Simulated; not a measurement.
# BeZn2P2 (built on the sites of a database entry of CaZn2P2): phonon inputs changed, part 2 of 2

Which inputs matter for the phonons of BeZn2P2 (built on the sites of a database entry of CaZn2P2), and which break the run?

DFT PBEsol, scalar-relativistic, plane waves, PAW.

So far, highest frequency on the path or at a solved wavevector (cm⁻¹): step 3 (the dispersion) 335.

The structure was built from a prototype and need not be the compound's stable phase.

## (5) Test: a typed displacement of 0.002 Å

The change under test: a typed displacement of 0.002 Å. A short step drowns in force noise and a long one picks up anharmonic terms. Against the base run the input also has finite displacements, to which this key belongs, in place of linear response, in the unit cell.

input.yaml

```yaml
crystal:
  lattice:
    - [3.731617109, -3.0516e-06, 0.0]
    - [-1.8658059118, 3.2316767394, 0.0]
    - [0.0, 0.0, 6.088534036]
  atoms:
    - { symbol: Be, position: [0.0, 0.0, 0.0] }
    - { symbol: Zn, position: [0.3333333333, 0.6666666667, 0.6240103121] }
    - { symbol: Zn, position: [0.6666666667, 0.3333333333, 0.3759896879] }
    - { symbol: P, position: [0.3333333333, 0.6666666667, 0.2069338201] }
    - { symbol: P, position: [0.6666666667, 0.3333333333, 0.7930661799] }
kpoints:
  mp_grid: { grid: [12, 12, 6] }
hamiltonian:
  xc: pbesol
scf:
  occupations: { method: methfessel_paxton, width: 0.2 }
output:
  eigenvalues: true
phonons:
  method: fd
  supercell: [1, 1, 1]
  amplitude: 0.002
```

The run is started by

```console
$ dft run input.yaml --threads 8 --pin off --max-ram 14336MiB --backend cpu --events-out ev --progress --plain --runs-dir out
```

Numbers of over 12 decimals in the logs are rounded to 6 here.

The program printed:

```text
[...]
Crystal: 5 atoms, lattice volume = 73.424 Å³
Basis set: ecut = 420 eV, 1437 PW (Γ), exchange–correlation on 50×50×90 points (8 copies of the dense FFT grid, shifted against one another)
Bands: 23, of which v1, the nominal top of the filled ones, is band 18 counted from 1 (17 counted from 0)
Symmetry: 12 space group operations
k-points: 100 of 864
[...]
SCF iter   1: F=—  HF=-8132.092600 eV  |F-HF|=—  |Δ(HF+E_count)|=         —  Δρ=4.07e-3  dr2=1.05e-2  ethr=1.77e-3  ⟨swp⟩=6.2  Hψ=12386  notcnv=0
[...]
SCF iter  11: F=-8132.089416 eV  HF=-8132.089416 eV  |F-HF|=4.55e-12  |Δ(HF+E_count)|=  4.55e-12  S|Δr|=    0.00e0  Δρ=4.17e-8  dr2=1.39e-12  ethr=1.00e-12  ⟨swp⟩=7.5  Hψ=10386  notcnv=0
SCF 1 converged in 11 iterations: F = -8132.089416 eV  dr2 = 1.39e-12
[...]
Symmetry: 2 space group operations
k-points: 242 of 864 (time reversal used)
[...]
SCF iter   9: F=-8132.089415 eV  HF=-8132.089415 eV  |F-HF|=0.00e0  |Δ(HF+E_count)|=  6.37e-12  S|Δr|=    0.00e0  Δρ=2.74e-8  dr2=5.13e-13  ethr=1.00e-12  ⟨swp⟩=5.2  Hψ=24079  notcnv=0
SCF 2 converged in 9 iterations: F = -8132.089415 eV  dr2 = 5.13e-13
[...]
SCF iter   9: F=-8132.089408 eV  HF=-8132.089408 eV  |F-HF|=0.00e0  |Δ(HF+E_count)|=  9.09e-13  S|Δr|=    0.00e0  Δρ=2.96e-8  dr2=1.57e-12  ethr=1.00e-12  ⟨swp⟩=5.1  Hψ=23776  notcnv=0
SCF 3 converged in 9 iterations: F = -8132.089408 eV  dr2 = 1.57e-12
[...]
SCF iter   5: F=-8132.089408 eV  HF=-8132.089408 eV  |F-HF|=0.00e0  |Δ(HF+E_count)|=  7.28e-12  S|Δr|=    0.00e0  Δρ=2.38e-8  dr2=8.02e-13  ethr=1.00e-12  ⟨swp⟩=4.6  Hψ=25711  notcnv=0
SCF 4 converged in 5 iterations: F = -8132.089408 eV  dr2 = 8.02e-13
[...]
SCF iter   9: F=-8132.089404 eV  HF=-8132.089404 eV  |F-HF|=1.82e-12  |Δ(HF+E_count)|=    0.00e0  S|Δr|=    0.00e0  Δρ=2.08e-8  dr2=4.31e-13  ethr=1.00e-12  ⟨swp⟩=5.2  Hψ=24011  notcnv=0
SCF 5 converged in 9 iterations: F = -8132.089404 eV  dr2 = 4.31e-13
[...]
SCF iter   5: F=-8132.089405 eV  HF=-8132.089405 eV  |F-HF|=1.82e-12  |Δ(HF+E_count)|=  2.73e-12  S|Δr|=    0.00e0  Δρ=2.59e-8  dr2=7.40e-13  ethr=1.00e-12  ⟨swp⟩=5.0  Hψ=23719  notcnv=0
SCF 6 converged in 5 iterations: F = -8132.089405 eV  dr2 = 7.40e-13
SCF converged after 11 iterations
[...]
Free energy (F): -8132.089416 eV
[...]
Internal energy: -8132.089877 eV  (E = F + TS)
E sigma→0 (E₀):  -8132.089531 eV
Entropy (-TS):   0.000461 eV (0.092 meV/atom)
Fermi energy:    9.385720 eV
[...]
--- Forces (eV/Å), atoms counted from 1 ---
  atom   1  Be     0.00000000     0.00000000     0.00000000
  atom   2  Zn     0.00000000     0.00000000    -0.00033290
  atom   3  Zn    -0.00000000    -0.00000000     0.00033290
  atom   4  P      0.00000000     0.00000000     0.00021795
  atom   5  P     -0.00000000    -0.00000000    -0.00021795
  max |Σ_I F_I| component: 1.39e-17 eV/Å
--- Band table (eV; the first three rows and the last of 100) ---
  k-point 0: bands = [... 14 lower, 8.4613, 9.1099, 9.1099, 9.5089, 11.1731, 11.2268, 12.5741, 12.5741, ... 1 higher]
  k-point 1: bands = [... 14 lower, 8.5202, 8.5840, 9.1070, 9.1070, 11.1424, 11.9942, 12.2210, 12.2210, ... 1 higher]
  k-point 2: bands = [... 14 lower, 8.6611, 8.6611, 9.0875, 9.0875, 11.2873, 11.7065, 11.7065, 12.3300, ... 1 higher]
  k-point 99: bands = [... 14 lower, 4.3955, 4.4395, 8.0183, 8.0183, 10.8648, 10.8648, 11.9889, 12.6683, ... 1 higher]
--- Phonons: 5 displaced members + reference (amplitude 0.002 Å, Σ member SCF iterations 37) ---
  symmetry images taken by strict's conditions (phonons.symmetry_images: auto; settled by no image being taken that strict refuses)
  ASR residual: 2.187e-4 → 0.000e0 eV/Å²; symmetrization residual: 1.523e-4 eV/Å²
  largest component of a force at the reference: 3.3e-4 eV/Å
  ASR residual per site (eV/Å²): 2.19e-4 1.73e-4 1.73e-4 1.13e-5 1.13e-5
[...]
```

Elapsed: 19 s, on 8 threads of Intel Xeon Platinum 8488C (Sapphire Rapids), shared host; peak memory 0.77 GiB; 2.2 min of CPU time.

Numbers from this step:

- sum-rule residual before enforcement: 2.19e-4 eV/Å²

Patterns of degenerate modes are one choice out of their space. The modes at Γ (shares of kinetic energy by element, %) (negative means imaginary):

| mode | frequency (cm⁻¹) | symmetry | Be % | Zn % | P % |
| --- | --- | --- | --- | --- | --- |
| 1 | -153.9 | Eu | 89 | 0 | 11 |
| 2 | -153.9 | Eu | 89 | 0 | 11 |
| 3 | 0.0 | acoustic | 4 | 65 | 31 |
| 4 | 0.0 | acoustic | 4 | 65 | 31 |
| 5 | 0.0 | acoustic | 4 | 65 | 31 |
| 6 | 92.9 | Eg | 0 | 47 | 53 |
| 7 | 92.9 | Eg | 0 | 47 | 53 |
| 8 | 107.0 | A2u | 35 | 12 | 53 |
| 9 | 162.9 | A1g | 0 | 100 | 0 |
| 10 | 220.7 | Eg | 0 | 53 | 47 |
| 11 | 220.7 | Eg | 0 | 53 | 47 |
| 12 | 225.8 | Eu | 6 | 35 | 59 |
| 13 | 225.8 | Eu | 6 | 35 | 59 |
| 14 | 285.6 | A1g | 0 | 0 | 100 |
| 15 | 294.7 | A2u | 60 | 23 | 16 |

With finite displacements and a typed displacement of 0.002 Å in place of linear response, the modes at Γ move by less than 0.1 cm⁻¹.

## (6) Summary of results

| Property | Result |
| --- | --- |
| highest optical mode at the zone centre (no LO-TO term), base | 295 cm⁻¹ |
| lowest optical zone-centre mode, base | -154 cm⁻¹ |
| highest optical mode at the zone centre (no LO-TO term), a typed displacement of 0.002 Å | 295 cm⁻¹ |
| lowest optical zone-centre mode, a typed displacement of 0.002 Å | -154 cm⁻¹ |

**Reading.** With finite displacements in a 5×5×5 supercell the run was refused at the start: a supercell that doesn't divide the k mesh. With finite displacements and a typed displacement of 0.002 Å in place of linear response, the modes at Γ move by less than 0.1 cm⁻¹. The base run itself has imaginary modes: it ran to its end, but the structure is not a minimum. With no gap, or one that is small against the smearing, the frequencies hang on the k mesh and the smearing, most of all near Kohn anomalies. The starting cell was built on a prototype and not taken from a measurement, so the phase need not exist. These are harmonic frequencies at zero temperature: anharmonic shifts, linewidths and thermal expansion are left out.

[Logs are printed without paths, hosts, clocks, repeated set-up lines and the standing remarks that a program may print on its own settings, such as how far it seeks lower states.]

[Hosts, paths, dates, database ids (printed as entryN), source tags and the programs' standing remarks are cut or masked in the printed files.]
